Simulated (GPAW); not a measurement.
# Fe3Ge (Pm-3m): the Ge K absorption edge, part 2 of 3

What does one-electron theory with a core hole give for the Ge K edge of Fe3Ge (Pm-3m)?

GPAW 26.7.0; X-ray absorption from dipole matrix elements to empty bands, plane-wave PAW LDA.

So far. Step 2 (The field without a hole): The mesh shows no gap, so the system is treated as a metal and the core electron is put at the Fermi level (neutral cell). Step 3 (Spectrum without a core hole, Ge atom 1): Main maxima below 30 eV (height): 2.4 eV (0.98), 8.6 eV (1.62), 11.6 eV (1.58), 16.2 eV (0.92), 21.4 eV (0.92) and 27.4 eV (0.72). A K edge sees empty p states on the absorber.

**5. Spectrum with XCH, Ge atom 1**

The holes are 6.3 Å apart. In GPAW the data set carries the hole's charge, so charge=0 means a charged cell and charge=-1 a neutral one. The excited electron is kept in the cell, where it fills the lowest empty states and screens the hole. After the field has converged, empty bands are computed with the density fixed and the dipole matrix elements are summed.

Contents of xas.py:

```python
import numpy as np
from ase import Atoms
from ase.parallel import parprint, paropen
from gpaw import GPAW, PW, FermiDirac, Mixer, MixerDif, setup_paths
from gpaw.test import gen
setup_paths.insert(0, '.')
gen('Ge', name='fch1s', xcname='LDA', corehole=(1, 0, 1), write_xml=True)
from gpaw.mpi import world
world.barrier()

atoms = Atoms('Ge4Fe12',
    cell=[[3.66050052, 3.66050052, 3.66050052],
     [-3.66050052, 3.66050052, -3.66050052],
     [-3.66050052, -3.66050052, 3.66050052]],
    scaled_positions=[[0, 0, 0],
     [0, 0.5, 0.5],
     [0.5, 0, 0.5],
     [0.5, 0.5, 0],
     [0.25, 0.75, 0],
     [0.25, 0.25, 0.5],
     [0.75, 0.75, 0.5],
     [0.75, 0.25, 0],
     [0.25, 0, 0.75],
     [0.25, 0.5, 0.25],
     [0.75, 0, 0.25],
     [0.75, 0.5, 0.75],
     [0.5, 0.25, 0.25],
     [0.5, 0.75, 0.75],
     [0, 0.25, 0.75],
     [0, 0.75, 0.25]],
    magmoms=[0.0, 0.0, 0.0, 0.0, 4.0, 4.0, 4.0, 4.0, 4.0, 4.0, 4.0, 4.0, 4.0, 4.0, 4.0, 4.0],
    pbc=True)
atoms.calc = calc = GPAW(legacy_gpaw=True, mode=PW(430, force_complex_dtype=True), xc='LDA', setups={0: 'fch1s'},
    kpts={'size': (4, 4, 4), 'gamma': True}, occupations=FermiDirac(0.1),
    charge=-1, mixer=MixerDif(0.05, 8, 50), maxiter=150,
    convergence={'density': 0.0001, 'eigenstates': 1e-6}, txt='scf.txt')
energy = atoms.get_potential_energy() + calc.get_reference_energy()
ef = calc.get_fermi_level()
out = dict(energy=energy, fermi=ef, forces=atoms.get_forces().tolist(), magmoms=atoms.get_magnetic_moments().tolist())
parprint(f'all-electron energy {energy:.4f} eV, Fermi level {ef:.4f} eV')
ev = np.array([[calc.get_eigenvalues(k, s) for k in range(len(calc.get_ibz_k_points()))] for s in range(calc.get_number_of_spins())])
out['homo'], out['lumo'], out['counts'] = ev[ev < ef].max(), ev[ev > ef].min(), sorted(set((ev < ef).sum((0, 2)).tolist()))
out['filled'] = (ev[:, 0] < ef).sum(1).tolist()

from ase.units import Ha
from gpaw.xas import dipole_matrix_elements
nb = int(calc.get_number_of_electrons() / 2) + 179
top, nb = nb, nb + 8 + nb // 12
nscf = calc.fixed_density(kpts={'size': (4, 4, 4), 'gamma': True}, nbands=nb,
    convergence={'bands': top, 'eigenstates': 5e-3}, maxiter=60, txt='nscf.txt')
cell = atoms.cell.array
ops = [cell.T @ U.T @ np.linalg.inv(cell.T) for U in nscf.wfs.kd.symmetry.op_scc]
E = np.arange(-6, 34, 0.1)
fwhm = np.interp(E, [4, 25], [1.96, 3.5])
Y, X, zero, highest = 0, 0, 1e9, 1e9
for spin in range(nscf.get_number_of_spins()):
    wfs = nscf.wfs
    mine = wfs.bd.get_slice()  # this rank's bands
    A = dipole_matrix_elements(wfs.setups[0])
    eps = np.zeros((wfs.kd.nibzkpts, nb))
    d = np.zeros((3, A.shape[1], wfs.kd.nibzkpts, nb), complex)
    for kpt in wfs.kpt_u:
        if kpt.s == spin and 0 in kpt.P_ani:
            eps[kpt.k, mine] = kpt.eps_n * Ha
            d[:, :, kpt.k, mine] = (kpt.weight * wfs.nspins / 2) ** 0.5 * np.inner(A, kpt.P_ani[0])
    world.sum(eps)
    world.sum(d)
    T = np.einsum('amkn,bmkn->abkn', d, d.conj()).real
    T = sum(np.einsum('ai,ijkn,bj->abkn', R, T, R) for R in ops) / len(ops)
    empty = eps > ef
    zero, highest = min(zero, eps[empty].min()), min(highest, eps[:, top - 1].min())
    lines = [(eps, T, empty)] if spin == 0 else lines + [(eps, T, empty)]
for eps, T, empty in lines:
    f = np.einsum('aakn->akn', T).reshape(3, -1)
    x = eps.ravel() - zero
    w = np.interp(x, E, fwhm) / 2.35482
    g = np.exp(-0.5 * ((E[:, None] - x) / w) ** 2) / (w * (2 * np.pi) ** 0.5)
    Y = Y + (f * empty.ravel()) @ g.T
    X = X + (f * ~empty.ravel()) @ g.T
out.update(E=E.round(2).tolist(), xas=Y.tolist(), xes=X.tolist(), zero=zero, valid=highest - zero, nk=len(eps), nb=nb)
for i in range(0, len(E), 10):
    parprint(f'{E[i]:7.2f}', *(f'{v:10.3e}' for v in Y[:, i]))
import json
with paropen('out.json', 'w') as f:
    json.dump(out, f)
```

Command:

```bash
$ OMP_NUM_THREADS=1 mpirun -n 4 gpaw python xas.py
```

Numbers of over 12 decimals in the logs are rounded to 6 here.

What it wrote:

```text
Input parameters:
  charge: -1
  convergence: {density: 0.0001,
                eigenstates: 1e-06}
  kpts: {gamma: True,
         size: (4, 4, 4)}
  maxiter: 150
  mixer: {backend: pulay,
          beta: 0.05,
          method: difference,
          nmaxold: 8,
          weight: 50}
  mode: {ecut: 430.0,
         force_complex_dtype: True,
         name: pw}
  occupations: {fixmagmom: False,
                name: fermi-dirac,
                width: 0.1}
  setups: {0: fch1s}

Initialize ...

[... PAW data sets ...]

Reference energy: -631640.156163  # eV

Spin-polarized calculation.
Initial magnetic moment: 48.000000

[... convergence settings ...]
Symmetries present (total): 48
  [... symmetry matrices ...]

64 k-points: 4 x 4 x 4 Monkhorst-Pack grid + [1/8,1/8,1/8]
8 k-points in the irreducible part of the Brillouin zone
       k-points in crystal coordinates                weights
   0:     0.00000000    0.00000000    0.00000000          1/64
   1:     0.25000000    0.00000000    0.00000000         12/64
   2:     0.25000000    0.25000000   -0.25000000          6/64
   3:     0.25000000    0.25000000    0.25000000          2/64
   4:     0.50000000    0.25000000    0.25000000         24/64
   5:     0.50000000    0.50000000    0.00000000          6/64
   6:     0.50000000    0.50000000    0.25000000         12/64
   7:     0.50000000    0.50000000    0.50000000          1/64

Wave functions: Plane wave expansion
  Cutoff energy: 430.000 eV
  Number of coefficients (min, max): 3942, 4028
  Pulay-stress correction: 0.000000 eV/Ang^3 (de/decut=0.000000)
  Using FFTW library
  Wavefunction extrapolation:
    Improved wavefunction reuse through dual PAW basis

Occupation numbers: Fermi-Dirac:
  width: 0.1000  # eV

Eigensolver
   Davidson(niter=2)

Densities:
  Coarse grid: 32*32*32 grid
  Fine grid: 64*64*64 grid
  Total Charge: 0.000000

Density mixing:
  Method: difference
  Backend: pulay
  Linear mixing parameter: 0.05
  old densities: 8
  Width of damping distribution: 1.1
  Damping of long wavelength oscillations: 50

[... Hamiltonian set-up ...]
Number of atoms: 16
Number of atomic orbitals: 124
Number of bands in calculation: 101
Number of valence electrons: 113
Bands to converge: occupied

... initialized

Initializing position-dependent things.

Density initialized from atomic densities
Creating initial wave functions:
  101 bands from LCAO basis set

              Fe       Fe
               FeGe     Fe
         Fe Fe    Fe
             Fe    Ge

       Fe     Fe
        Ge     FeGe
         Fe

Atomic positions and initial magnetic moments

Positions:
   0 Ge     0.000000    0.000000    0.000000    ( 0.0000,  0.0000,  0.0000)
   1 Ge    -3.660501    0.000000    0.000000    ( 0.0000,  0.0000,  0.0000)
   2 Ge     0.000000    0.000000    3.660501    ( 0.0000,  0.0000,  0.0000)
   3 Ge     0.000000    3.660501    0.000000    ( 0.0000,  0.0000,  0.0000)
   4 Fe    -1.830250    3.660501   -1.830250    ( 0.0000,  0.0000,  4.0000)
   5 Fe    -1.830250    0.000000    1.830250    ( 0.0000,  0.0000,  4.0000)
   6 Fe    -1.830250    3.660501    1.830250    ( 0.0000,  0.0000,  4.0000)
[...]
13 Fe    -3.660501    1.830250    1.830250    ( 0.0000,  0.0000,  4.0000)
  14 Fe    -3.660501   -1.830250    1.830250    ( 0.0000,  0.0000,  4.0000)
  15 Fe    -3.660501    1.830250   -1.830250    ( 0.0000,  0.0000,  4.0000)

Unit cell:
           periodic     x           y           z      points  spacing
  1. axis:    yes    3.660501    3.660501    3.660501    32     0.1618
  2. axis:    yes   -3.660501    3.660501   -3.660501    32     0.1618
  3. axis:    yes   -3.660501   -3.660501    3.660501    32     0.1618

  Lengths:   6.340173   6.340173   6.340173
  Angles:  109.471221 109.471221 109.471221

Effective grid spacing dv^(1/3) = 0.1816

iter:   1  -181.391254                   +48.2658
[...]
Converged after 25 iterations.

Dipole moment: (0.000000, 0.000000, 0.000000) |e|*Ang

Total magnetic moment: (0.000000, 0.000000, 24.822394)
Local magnetic moments:
   0 Ge ( 0.000000,  0.000000, -0.068722)
   1 Ge ( 0.000000,  0.000000, -0.065751)
   2 Ge ( 0.000000,  0.000000, -0.065751)
   3 Ge ( 0.000000,  0.000000, -0.065751)
   4 Fe ( 0.000000,  0.000000,  2.063737)
   5 Fe ( 0.000000,  0.000000,  2.063737)
   6 Fe ( 0.000000,  0.000000,  2.063737)
   7 Fe ( 0.000000,  0.000000,  2.063737)
   8 Fe ( 0.000000,  0.000000,  2.063737)
   9 Fe ( 0.000000,  0.000000,  2.063737)
  10 Fe ( 0.000000,  0.000000,  2.063737)
  11 Fe ( 0.000000,  0.000000,  2.063737)
  12 Fe ( 0.000000,  0.000000,  2.063737)
  13 Fe ( 0.000000,  0.000000,  2.063737)
  14 Fe ( 0.000000,  0.000000,  2.063737)
  15 Fe ( 0.000000,  0.000000,  2.063737)

Energy contributions relative to reference atoms: (reference = -631640.156163)

Kinetic:       +133.258517
Potential:     -111.932907
External:        +0.000000
XC:            -207.320264
Entropy (-ST):   -0.579405
Local:           +1.496955
SIC:             +0.000000
--------------------------
Free energy:   -185.077104
Extrapolated:  -184.787402

Spin contamination: 1.693961 electrons
Showing only first 2 kpts
                      Up                     Down
 Kpt  Band  Eigenvalues  Occupancy  Eigenvalues  Occupancy
  0    54      8.85615    1.00000     10.52055    0.30076
  0    55      8.86403    1.00000     10.85959    0.01429
  0    56      8.86403    1.00000     10.89278    0.01029
  0    57      8.86403    1.00000     10.89278    0.01029

  1    54      8.97854    1.00000     10.86389    0.01369
  1    55      8.99144    1.00000     10.92065    0.00781
  1    56      8.99180    1.00000     10.95076    0.00579
  1    57      9.06582    1.00000     10.95327    0.00565

Fermi level: 10.43618

No gap
No difference between direct/indirect transitions

Forces in eV/Ang:
  0 Ge    0.00000    0.00000   -0.00000
  1 Ge   -0.00000    0.00000   -0.00000
  2 Ge    0.00000    0.00000    0.00000
  3 Ge    0.00000    0.00000   -0.00000
  4 Fe    0.03424    0.00000    0.03424
  5 Fe   -0.03424   -0.00000    0.03424
  6 Fe    0.03424    0.00000   -0.03424
[...]
13 Fe    0.00000   -0.03424   -0.03424
 14 Fe    0.00000    0.03424   -0.03424
 15 Fe    0.00000   -0.03424    0.03424
Scalar-relativistic atomic LDA calculation for Ge (Germanium, Z=32)
Core hole in 1s state (1s occupation: 1.0)
600 radial gridpoints.
|------------------------------------------------|
|------------------------------------------------|
[... the atom generator's iteration count ...]

Energy contributions:
-------------------------
Kinetic:    +1710.844898
XC:           -67.597811
Potential:  -3329.726068
-------------------------
Total:      -1686.478981

state      eigenvalue         ekin         rmax
-----------------------------------------------
1s^1.0 :  -416.103699   523.355709        0.031
2s^2.0 :   -53.782400   103.896801        0.173
2p^6.0 :   -48.117020   102.755257        0.137
3s^2.0 :    -7.160435    24.110857        0.528
3p^6.0 :    -5.251718    22.074494        0.522
3d^10.0:    -1.883494    17.161147        0.474
4s^2.0 :    -0.854104     3.249899        1.605
4p^2.0 :    -0.499182     2.192049        1.892
-----------------------------------------------
(units: Bohr and Hartree)

Generating PAW setup
Kinetic energy of the core from tauc = 1717.033517
Cutoffs:
rc(s)=1.900
rc(p)=1.900
rc(d)=1.900
rc(vbar)=1.710
rc(comp)=1.900
rc(nct)=1.900

Kinetic energy of the core states: 1699.961004
Charge: 1.0
Core electrons: 27.0
Valence electrons: 4.0
Pseudo-core charge: 1.602677
Shape function alpha=2.770
Pseudo-electron charge 5.996832
state    eigenvalue         norm
--------------------------------
4s(2) :    -0.854104     1.171742
*s    :     0.145896
4p(2) :    -0.499182     1.025335
*p    :     0.500818
*d    :     0.000000
--------------------------------

Diagonalizing with gridspacing h=0.050

state   all-electron     PAW
-------------------------------
4s:      -0.854104    -0.854489
4p:      -0.499182    -0.499521
*d:                   -0.122195
*f:                   -0.020524
-------------------------------
all-electron energy -631824.9436 eV, Fermi level 10.4362 eV
  -6.00  5.401e-20  5.401e-20  5.401e-20
  -5.00  2.079e-16  2.079e-16  2.079e-16
  -4.00  1.934e-13  1.934e-13  1.934e-13
  -3.00  4.376e-11  4.376e-11  4.376e-11
  -2.00  2.444e-09  2.444e-09  2.444e-09
  -1.00  3.510e-08  3.510e-08  3.510e-08
  -0.00  1.476e-07  1.476e-07  1.476e-07
[...]
31.00  1.985e-07  1.985e-07  1.985e-07
  32.00  2.289e-07  2.289e-07  2.289e-07
  33.00  2.682e-07  2.682e-07  2.682e-07
```

Run time: 2.3 min. Hardware: 4 MPI ranks of Intel Xeon Platinum 8488C (Sapphire Rapids), shared host; peak memory 0.75 GiB; 9.1 min of CPU time.

The Ge K spectrum, Ge atom 1, excited-electron core hole (neutral cell) (energy from the lowest empty level; intensity scaled to a mean of 1 over the first 20 eV):

| E (eV) | intensity |
| --- | --- |
| -2.0 | 0.01 |
| -1.5 | 0.04 |
| -1.0 | 0.12 |
| -0.5 | 0.29 |
| 0.0 | 0.52 |
| 0.5 | 0.75 |
| 1.0 | 0.95 |
| 1.5 | 1.10 |
| 2.0 | 1.17 |
| 2.5 | 1.12 |
| 3.0 | 0.99 |
| 3.5 | 0.84 |
| 4.0 | 0.74 |
| 4.5 | 0.72 |
| 5.0 | 0.79 |
| 5.5 | 0.94 |
| 6.0 | 1.16 |
| 6.5 | 1.40 |
| 7.0 | 1.59 |
| 7.5 | 1.70 |
| 8.0 | 1.71 |
| 8.5 | 1.65 |
| 9.0 | 1.53 |
| 9.5 | 1.39 |
| 10.0 | 1.28 |
| 10.5 | 1.21 |
| 11.0 | 1.17 |
| 11.5 | 1.15 |
| 12.0 | 1.10 |
| 12.5 | 1.01 |
| 13.0 | 0.90 |
| 13.5 | 0.79 |
| 14.0 | 0.71 |
| 14.5 | 0.67 |
| 15.0 | 0.65 |
| 15.5 | 0.65 |
| 16.0 | 0.65 |
| 16.5 | 0.65 |
| 17.0 | 0.66 |
| 17.5 | 0.68 |
| 18.0 | 0.71 |
| 18.5 | 0.74 |
| 19.0 | 0.77 |
| 19.5 | 0.79 |
| 20.0 | 0.78 |
| 20.5 | 0.77 |
| 21.0 | 0.75 |
| 21.5 | 0.74 |
| 22.0 | 0.74 |
| 22.5 | 0.75 |
| 23.0 | 0.75 |
| 23.5 | 0.73 |
| 24.0 | 0.70 |
| 24.5 | 0.66 |
| 25.0 | 0.61 |
| 25.5 | 0.58 |
| 26.0 | 0.57 |
| 26.5 | 0.57 |
| 27.0 | 0.58 |
| 27.5 | 0.60 |
| 28.0 | 0.63 |
| 28.5 | 0.65 |
| 29.0 | 0.66 |
| 29.5 | 0.67 |
| 30.0 | 0.67 |
| 30.5 | 0.68 |

Main maxima below 30 eV (height): 2.0 eV (1.17), 7.8 eV (1.72) and 19.6 eV (0.79). 

**6. Spectrum with FCH, Ge atom 1**

The holes are 6.3 Å apart. In GPAW the data set carries the hole's charge, so charge=0 means a charged cell and charge=-1 a neutral one. The excited electron is left out and a uniform background balances the charge. After the field has converged, empty bands are computed with the density fixed and the dipole matrix elements are summed.

Changed against the first core-hole run: core hole to FCH.

Changes to xas.py since step 5:

```diff
@@ -34,3 +34,3 @@
     kpts={'size': (4, 4, 4), 'gamma': True}, occupations=FermiDirac(0.1),
-    charge=-1, mixer=MixerDif(0.05, 8, 50), maxiter=150,
+    charge=0, mixer=MixerDif(0.05, 8, 50), maxiter=150,
     convergence={'density': 0.0001, 'eigenstates': 1e-6}, txt='scf.txt')
```

What it wrote:

```text
Input parameters:
  convergence: {density: 0.0001,
                eigenstates: 1e-06}
  kpts: {gamma: True,
         size: (4, 4, 4)}
  maxiter: 150
  mixer: {backend: pulay,
          beta: 0.05,
          method: difference,
          nmaxold: 8,
          weight: 50}
  mode: {ecut: 430.0,
         force_complex_dtype: True,
         name: pw}
  occupations: {fixmagmom: False,
                name: fermi-dirac,
[...]
4s:      -0.854104    -0.854489
4p:      -0.499182    -0.499521
*d:                   -0.122195
*f:                   -0.020524
-------------------------------
all-electron energy -631835.3711 eV, Fermi level 10.3192 eV
  -6.00  7.690e-20  7.690e-20  7.690e-20
  -5.00  2.648e-16  2.648e-16  2.648e-16
  -4.00  2.259e-13  2.259e-13  2.259e-13
  -3.00  4.807e-11  4.807e-11  4.807e-11
[...]
32.00  2.223e-07  2.223e-07  2.223e-07
  33.00  2.618e-07  2.618e-07  2.618e-07
[key lines of the parts left out:]
Converged after 23 iterations.
Dipole moment: (-0.000000, -0.000000, -0.000000) |e|*Ang
Free energy:   -195.456505
Fermi level: 10.31918
```

Wall time 2.2 min (4 MPI ranks); peak memory 0.75 GiB; 8.7 min of CPU time.

| E (eV) | first run | this run |
| --- | --- | --- |
| -2.0 | 0.01 | 0.01 |
| -1.0 | 0.12 | 0.13 |
| 0.0 | 0.52 | 0.53 |
| 1.0 | 0.95 | 0.93 |
| 2.0 | 1.17 | 1.17 |
| 3.0 | 0.99 | 1.02 |
| 4.0 | 0.74 | 0.76 |
| 5.0 | 0.79 | 0.76 |
| 6.0 | 1.16 | 1.09 |
| 7.0 | 1.59 | 1.53 |
| 8.0 | 1.71 | 1.71 |
| 9.0 | 1.53 | 1.56 |
| 10.0 | 1.28 | 1.31 |
| 11.0 | 1.17 | 1.18 |
| 12.0 | 1.10 | 1.12 |
| 13.0 | 0.90 | 0.94 |
| 14.0 | 0.71 | 0.73 |
| 15.0 | 0.65 | 0.66 |
| 16.0 | 0.65 | 0.65 |
| 17.0 | 0.66 | 0.66 |
| 18.0 | 0.71 | 0.70 |
| 19.0 | 0.77 | 0.76 |
| 20.0 | 0.78 | 0.79 |
| 21.0 | 0.75 | 0.76 |
| 22.0 | 0.74 | 0.74 |
| 23.0 | 0.75 | 0.75 |
| 24.0 | 0.70 | 0.71 |
| 25.0 | 0.61 | 0.63 |
| 26.0 | 0.57 | 0.57 |
| 27.0 | 0.58 | 0.57 |
| 28.0 | 0.63 | 0.62 |
| 29.0 | 0.66 | 0.66 |
| 30.0 | 0.67 | 0.67 |

Against the first run the r.m.s. difference is 3 %. The highest intensity below 24 eV goes from 7.8 eV (1.72) to 8.0 eV (1.71).

The photon energy of the zero moves by -0.11 eV.

**7. Reference energy of the cell**

The cell and mesh change for the next run, so it gets a reference energy of its own.

Contents of scf.py:

```python
import numpy as np
from ase import Atoms
from ase.parallel import parprint, paropen
from gpaw import GPAW, PW, FermiDirac, Mixer, MixerDif, setup_paths
from gpaw.test import gen
setup_paths.insert(0, '.')
gen('Ge', name='nch1s', xcname='LDA', corehole=(1, 0, 0), write_xml=True)
from gpaw.mpi import world
world.barrier()

atoms = Atoms('GeFe3',
    cell=[[3.66050052, 0, 0],
     [0, 3.66050052, 0],
     [0, 0, 3.66050052]],
    scaled_positions=[[0, 0, 0],
     [0.5, 0, 0.5],
     [0.5, 0.5, 0],
     [0, 0.5, 0.5]],
    magmoms=[0.0, 4.0, 4.0, 4.0],
    pbc=True)
atoms.calc = calc = GPAW(legacy_gpaw=True, mode=PW(430, force_complex_dtype=True), xc='LDA', setups={0: 'nch1s'},
    kpts={'size': (6, 6, 6), 'gamma': True}, occupations=FermiDirac(0.1),
    charge=0, mixer=MixerDif(0.05, 8, 50), maxiter=150,
    convergence={'density': 0.0001, 'eigenstates': 1e-6}, txt='scf.txt')
energy = atoms.get_potential_energy() + calc.get_reference_energy()
ef = calc.get_fermi_level()
out = dict(energy=energy, fermi=ef, forces=atoms.get_forces().tolist(), magmoms=atoms.get_magnetic_moments().tolist())
parprint(f'all-electron energy {energy:.4f} eV, Fermi level {ef:.4f} eV')
ev = np.array([[calc.get_eigenvalues(k, s) for k in range(len(calc.get_ibz_k_points()))] for s in range(calc.get_number_of_spins())])
out['homo'], out['lumo'], out['counts'] = ev[ev < ef].max(), ev[ev > ef].min(), sorted(set((ev < ef).sum((0, 2)).tolist()))
out['filled'] = (ev[:, 0] < ef).sum(1).tolist()
import json
with paropen('out.json', 'w') as f:
    json.dump(out, f)
```

Command:

```bash
$ OMP_NUM_THREADS=1 mpirun -n 4 gpaw python scf.py
```

What it wrote:

```text
Input parameters:
  convergence: {density: 0.0001,
                eigenstates: 1e-06}
  kpts: {gamma: True,
         size: (6, 6, 6)}
  maxiter: 150
  mixer: {backend: pulay,
          beta: 0.05,
          method: difference,
          nmaxold: 8,
          weight: 50}
  mode: {ecut: 430.0,
         force_complex_dtype: True,
         name: pw}
  occupations: {fixmagmom: False,
                name: fermi-dirac,
[...]
4s(2) :    -0.438785     1.111852
*s    :     0.561215
4p(2) :    -0.148734     1.010717
*p    :     0.851266
*d    :     0.000000
--------------------------------

Diagonalizing with gridspacing h=0.050

state   all-electron     PAW
-------------------------------
4s:      -0.438785    -0.439067
4p:      -0.148734    -0.148919
*d:                    0.033272
*f:                    0.068661
-------------------------------
all-electron energy -160727.2722 eV, Fermi level 10.2912 eV
[key lines of the parts left out:]
Converged after 19 iterations.
Dipole moment: (-0.000000, 0.000000, -0.000000) |e|*Ang
Free energy:    -35.697936
Fermi level: 10.29119
```

Run time: 10 s. Hardware: 4 MPI ranks; peak memory 0.21 GiB.

(Part 2 of 3 ends here.)

[Banner, clock and machine lines of the logs are left out without a mark of their own.]

[Logs are printed without paths, hosts, clocks, repeated set-up lines and the standing remarks that a program may print on its own settings, such as how far it seeks lower states.]

[Hosts, paths, dates, database ids (printed as entryN), source tags and the programs' standing remarks are cut or masked in the printed files.]

[Lists of maxima count a maximum above −3 eV only where it reaches 4 % of the highest in the window and stands out from its surroundings by 2 % of it (1.5 % where it reaches 55 %); shoulders and weaker maxima are passed over, and of the rest the first, up to two pre-edge ones and the few strongest are named.]
